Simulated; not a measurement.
# Si_i (6-fold void) (+2) in a 54-atom cell of SiC (F-43m), part 2 of 2

One charge state (+2) of a self-interstitial in SiC (F-43m), run in a cell of 54 host atoms with 1 Si put in.

Plane-wave PAW DFT, r2SCAN; relaxation and single points of a defect supercell at fixed charge in a uniform background.

So far. Step 2 (Relaxing the atoms, r2SCAN): Among the atoms that came to bonding distance: Si1–Si55 2.39 Å (from 2.83); C2–Si55 1.84 Å (from 2.83); Si7–Si55 2.35 Å (from 2.83).

## (3) Single point

Level of this step: plane-wave PAW DFT, r2SCAN; single point of a charged defect supercell on the structure relaxed with r2SCAN.

This run also reports how far each state near the gap is spread, and the spin density at the nuclei.

Contents of qp2_M2.point/input.yaml:

```yaml
crystal:
  checkpoint: "../qp2_M2.relax.run"
  host: checkpoint
total_charge: 2
basis:
  ecutwfc: 500
  xc_grid: 2
hamiltonian:
  xc: r2scan
kpoints:
  mp_grid: { grid: [2, 2, 2], shift: [0.5, 0.5, 0.5] }
magnetization:
  spin_polarized: true
  initial_magnetization: 2
  spin_locking: { lock_magnetization: hard }
scf:
  occupations: { method: fixed }
  max_iter: 80
output:
  forces: true
  eigenvalues: true
  charged_corrections:
    epsilon: 7.01
    static_epsilon: 10.34
    defect_position: [0.208333, 0.208333, 0.708333]
  eigenstates: { localisation: true }
  populations: true
  efg: {}
checkpoint:
  read: "../qp2_M2.relax.run"
  write: "../qp2_M2.point.run"
  compress: false
  write_wavefunctions: false
  write_every: 100000
```

Started as:

```sh
dft run input.yaml --threads 4 --pin off --max-ram 7536MiB --backend cpu --events-out ev --progress --plain --runs-dir out
```

Numbers of over 12 decimals in the logs are rounded to 6 here.

What it wrote:

```text
[...]
crystal.checkpoint: the structure is that of <dir>, a `relax` run, at its step 12: its result, under r2scan at a charge of 2 e; 55 atoms read, 0 with a starting moment; crystal.structure_sha256 for this input is
[...]
Crystal: 55 atoms, lattice volume = 558.130 Å³
Basis set: ecut = 500 eV, 14163 PW (Γ), exchange–correlation on 144×144×144 points (8 copies of the dense FFT grid, shifted against one another)
Bands: 165, of which v1, the nominal top of the filled ones, is band 109 counted from 1 (108 counted from 0)
Symmetry: 1 space group operations
[...]
k-points: 4 of 8 (time reversal used)
[...]
Stability of the state it starts from, as read at its close in the collinear treatment: not read, because the mixer in use, unlike msr1, does not test its closes by its own steps (another_mixer); its run was given moments
Starting moments: Σ|m| = 2 μB on 55 of 55 sites; this step starts from the density that it was given
[...]
SCF iter   1: F=—  HF=-24718.805289 eV  |F-HF|=—  |Δ(HF+E_count)|=         —  Δρ=3.04e-7 (↑3.04e-7 ↓2.90e-7)  dr2=1.81e-9  dr2_τ=5.01e-12  dr2_m=6.88e-12  M=2.000 μB ∫|m|=2.040 μB  β_m=1.20  ethr=2.67e-12  ⟨swp⟩=3.5  Hψ=3080  notcnv=0
[...]
SCF iter   2: F=-24718.805289 eV  HF=-24718.805289 eV  |F-HF|=2.55e-10  |Δ(HF+E_count)|=  2.98e-10  Δρ=2.33e-7 (↑2.33e-7 ↓2.26e-7)  dr2=1.14e-9  dr2_τ=2.76e-12  dr2_m=9.33e-13  M=2.000 μB ∫|m|=2.040 μB  ethr=1.00e-12  ⟨swp⟩=2.0  Hψ=1855  notcnv=0
SCF 1 converged in 2 iterations: F = -24718.805289 eV  dr2 = 1.14e-9
[...]
this state was not tested for a lower state beside it, because the mixer in use, unlike msr1, does not test its closes by its own steps (another_mixer; see scf.mixing.algorithm and scf.lower_state_search)
SCF converged after 2 iterations
Magnetization: 2.0000 μB (110.0000 up, 108.0000 down)
Absolute magnetization: 2.0435 μB (∫|ρ↑−ρ↓|, with the PAW one-centre terms)
[...]
Per-site moments (μB) at R_I (Å): [(0.014391, 0.749867), (0.012405, 0.758706), (0.013600, 0.773819), [... 52 left out ...]
Free energy (F): -24718.805289 eV
[...]
Internal energy: -24718.805289 eV  (E = F + TS)
E sigma→0 (E₀):  -24718.805289 eV
Fermi energy:    12.079722 (↑ 12.483806, ↓ 9.493036) eV
[...]
--- Forces (eV/Å), atoms counted from 1 ---
  atom   1  Si    -0.00024084     0.00218911     0.00834255
  atom   2  C     -0.01254466    -0.01193066    -0.00977179
  [... 3 atoms left out ...]
  atom   6  C      0.00136985     0.00296269    -0.01176613
  [... 4 atoms left out ...]
  atom  11  Si    -0.01298896    -0.00066793     0.00297242
  atom  12  C     -0.00020426     0.00445130     0.00497571
  [... 10 atoms left out ...]
  atom  23  Si     0.00081308    -0.01010250     0.00294225
  atom  24  C      0.00269639     0.00150644     0.00270570
  [... 2 atoms left out ...]
  atom  27  Si     0.01054977     0.01082415     0.00848571
  atom  28  C     -0.00472273    -0.00496690     0.00564682
  atom  29  Si    -0.01104126    -0.01058963     0.01835859
  [... 25 atoms left out ...]
  atom  55  Si     0.00347167    -0.00555755     0.00931558
  max |Σ_I F_I| component: 4.60e-3 eV/Å
--- PAW observables at the nuclei: V_zz in 10²¹ V/m², potentials from the cell's mean, atoms counted from 1 ---
  [... 2 lines on atoms farther from the defect left out ...]
  atom   2  C  V_zz =    -0.223118   η = 0.6369   by run symmetry: allowed
            electrostatic potential = -417.614667 V   contact ρ = 865.305384 e/Å³   contact ρ_s (e/Å³): all electrons +0.586054, valence +0.549211
  [... 6 lines on atoms farther from the defect left out ...]
  atom   6  C  V_zz =    +0.175692   η = 0.2832   by run symmetry: allowed
[...]
atom  11  Si V_zz =    -5.802656   η = 0.4883   by run symmetry: allowed
[...]
atom  12  C  V_zz =    +0.206664   η = 0.9541   by run symmetry: allowed
[...]
atom  23  Si V_zz =    -5.827164   η = 0.4939   by run symmetry: allowed
[...]
atom  24  C  V_zz =    +0.199292   η = 0.9454   by run symmetry: allowed
[...]
atom  27  Si V_zz =    -0.542130   η = 0.1641   by run symmetry: allowed
[...]
atom  28  C  V_zz =    +0.209039   η = 0.9867   by run symmetry: allowed
[...]
atom  29  Si V_zz =    -6.165267   η = 0.6670   by run symmetry: allowed
[...]
atom  55  Si V_zz =    -0.546273   η = 0.6979   by run symmetry: allowed
[...]
--- Charged-cell corrections in eV (Makov–Payne, q = +2.000 e, ε = 7.010 of the electrons, 10.340 with the ions) ---
[...]
E_corr1          = +1.441202  (monopole, q²α_M/2εL)
  F Makov-Payne    = n/a  (the rows are of the electrons' constant alone; dft place-levels tells what screens the charge)
[...]
--- Band table (eV; the first three rows and the last of 8) ---
[...]
[... further k-points left out ...]
--- Löwdin populations: 55 sites ---
  site symbol       q [e]    m [muB]
     0     Si      2.8612     0.0707
     1      C      4.9702     0.0362
  [... 3 atoms left out ...]
     5      C      4.9908     0.0546
  [... 4 atoms left out ...]
    10     Si      2.8591     0.0685
    11      C      4.9616     0.0263
  [... 10 atoms left out ...]
    22     Si      2.8588     0.0679
    23      C      4.9593     0.0236
  [... 2 atoms left out ...]
    26     Si      2.8569     0.0257
    27      C      5.0188     0.0168
    28     Si      2.8563     0.0580
  [... 25 atoms left out ...]
    54     Si      2.8163     0.1807
  spilling = 0.012242 (of n_electrons = 218.000000)
```

Elapsed: 44 s, on 4 threads of Arm Neoverse V2, shared host; peak memory 2.7 GiB.

States next to the filling edge at the first k-point, on the run's own zero (eigenstates.tsv). The participation number counts the atoms that a state is spread over, of 55; bands count from 0.

| spin | band | energy (eV) | occupation | participation | largest share on | share |
| --- | --- | --- | --- | --- | --- | --- |
| down | 102 | 8.800 | 1.00 | 36.0 | C4 | 0.04 |
| down | 103 | 8.883 | 1.00 | 29.8 | C52 | 0.09 |
| down | 104 | 8.954 | 1.00 | 38.6 | C52 | 0.06 |
| down | 105 | 8.954 | 1.00 | 38.4 | C52 | 0.06 |
| down | 106 | 9.491 | 1.00 | 33.2 | C34 | 0.06 |
| down | 107 | 9.493 | 1.00 | 33.2 | C50 | 0.07 |
| down | 108 | 12.216 | 0.00 | 34.5 | Si55 | 0.07 |
| down | 109 | 12.284 | 0.00 | 44.8 | Si55 | 0.04 |
| down | 110 | 12.289 | 0.00 | 45.1 | Si55 | 0.04 |
| down | 111 | 12.825 | 0.00 | 36.5 | Si55 | 0.08 |
| down | 112 | 13.069 | 0.00 | 44.3 | Si41 | 0.04 |
| up | 104 | 8.931 | 1.00 | 38.3 | C52 | 0.06 |
| up | 105 | 8.934 | 1.00 | 38.5 | C52 | 0.06 |
| up | 106 | 9.469 | 1.00 | 32.9 | C50 | 0.07 |
| up | 107 | 9.471 | 1.00 | 33.1 | C34 | 0.06 |
| up | 108 | 11.821 | 1.00 | 31.3 | Si55 | 0.09 |
| up | 109 | 12.038 | 1.00 | 41.6 | Si55 | 0.05 |
| up | 110 | 12.098 | 0.00 | 43.5 | Si55 | 0.05 |
| up | 111 | 12.579 | 0.00 | 31.2 | Si55 | 0.09 |
| up | 112 | 12.884 | 0.00 | 43.1 | Si3 | 0.05 |
| up | 113 | 12.906 | 0.00 | 42.8 | Si41 | 0.04 |
| up | 114 | 13.269 | 0.00 | 43.8 | Si5 | 0.05 |

Under r2SCAN at the first k-point of a 2×2×2 shifted mesh, the highest filled state is spin up, spread over 42 of 55 atoms, and the lowest empty one, 0.06 eV above it, is spin up, spread over 44 of 55 atoms.

Valence electrons by atom (Löwdin), nearest atoms first, with the excess over far atoms of the same element, which can also hold differences between inequivalent host sites (the log counts sites from 0):

| atom | distance from the centre (Å) | electrons | excess |
| --- | --- | --- | --- |
| Si55 | 0.94 | 2.816 | -0.052 |
| C6 | 1.75 | 4.991 | -0.020 |
| C24 | 1.77 | 4.959 | -0.052 |
| C12 | 1.77 | 4.962 | -0.050 |
| Si29 | 1.97 | 2.856 | -0.012 |
| Si23 | 1.98 | 2.859 | -0.009 |
| Si11 | 1.98 | 2.859 | -0.009 |
| C2 | 2.78 | 4.970 | -0.041 |

The largest moments in the atoms' spheres: Si55 0.04, C6 0.02, Si5 0.02, Si1 0.01, Si41 0.01, Si17 0.01 μB.

Contact couplings A = (2/3) μ0 ge μB gN μN ρs / (2S h), for each element's most abundant magnetic isotope:

| atom | isotope | distance from the centre (Å) | contact spin density (e/Å³) | A (MHz) |
| --- | --- | --- | --- | --- |
| Si55 | 29Si | 0.94 | 1.55 | -102.1 |
| C6 | 13C | 1.75 | 0.825 | 68.7 |
| C2 | 13C | 2.78 | 0.586 | 48.8 |
| C12 | 13C | 1.77 | 0.473 | 39.4 |
| C24 | 13C | 1.77 | 0.440 | 36.6 |
| Si5 | 29Si | 3.62 | 0.521 | -34.3 |
| Si1 | 29Si | 3.01 | 0.375 | -24.7 |
| Si3 | 29Si | 4.75 | 0.333 | -21.9 |
| Si17 | 29Si | 3.62 | 0.332 | -21.9 |
| Si11 | 29Si | 1.98 | 0.331 | -21.8 |

## (4) Summary of results

```yaml
charge: +2
total_moment: 2.00 μB, locked in the input
energy_over_the_lowest_state_of_this_charge_uncorrected: 0.72 eV
energy_gained_in_the_first_finished_relaxation_of_this_state_as_set_up: 13.24 eV, from the start as set up
largest_displacement_from_the_places_given_at_the_start: 0.93 Å
neighbours_of_si55: C 1.84, C 1.84, C 1.84, C 1.85, Si 2.34, Si 2.35, Si 2.35, Si 2.38, Si 2.38, Si 2.39 Å
highest_filled_state_at_the_first_k_point: spin up, spread over 42 of 55 atoms
lowest_empty_state_at_the_first_k_point: 0.06 eV above it, spin up, spread over 44 of 55 atoms
```

**Reading.** At charge +2 the cell relaxes by 13.24 eV from its start (a figure that depends in part on that start) in its first finished relaxation; after the last one (r2SCAN) atoms stand up to 0.93 Å from the places given at the start; at the first k-point the highest filled state is spread over 42 of 55 atoms and the lowest empty one lies 0.06 eV above it. Another run of this charge, with another spin or start, lies 0.72 eV lower under r2SCAN at a 2×2×2 shifted mesh, so this is not the ground state. The energy fell by 13.237 eV from the randomly displaced start; against the sites as typed, Si55 ends farthest off, by 0.93 Å, once the mean shift is taken out. Si55 ends 0.94 Å from where it was put, so the defect's name tells the start alone. Under r2SCAN the spin or a carrier reads as spread out; as far as it is, those hyperfine couplings shrink as the cell grows and aren't those of a centre alone. Limits: r2SCAN makes the gap too small and tends to spread out bound carriers.

[Logs are printed without paths, hosts, clocks, repeated set-up lines and the standing remarks that a program may print on its own settings, such as how far it seeks lower states.]

[Hosts, paths, dates, database ids (printed as entryN), source tags and the programs' standing remarks are cut or masked in the printed files.]

[A defect's name tells the site on which it was built; relaxed atoms can leave that site.]

[For some hosts the program warned that the k-mesh of the response run may be too coarse for force constants and the static dielectric constant; such warnings are not shown here.]
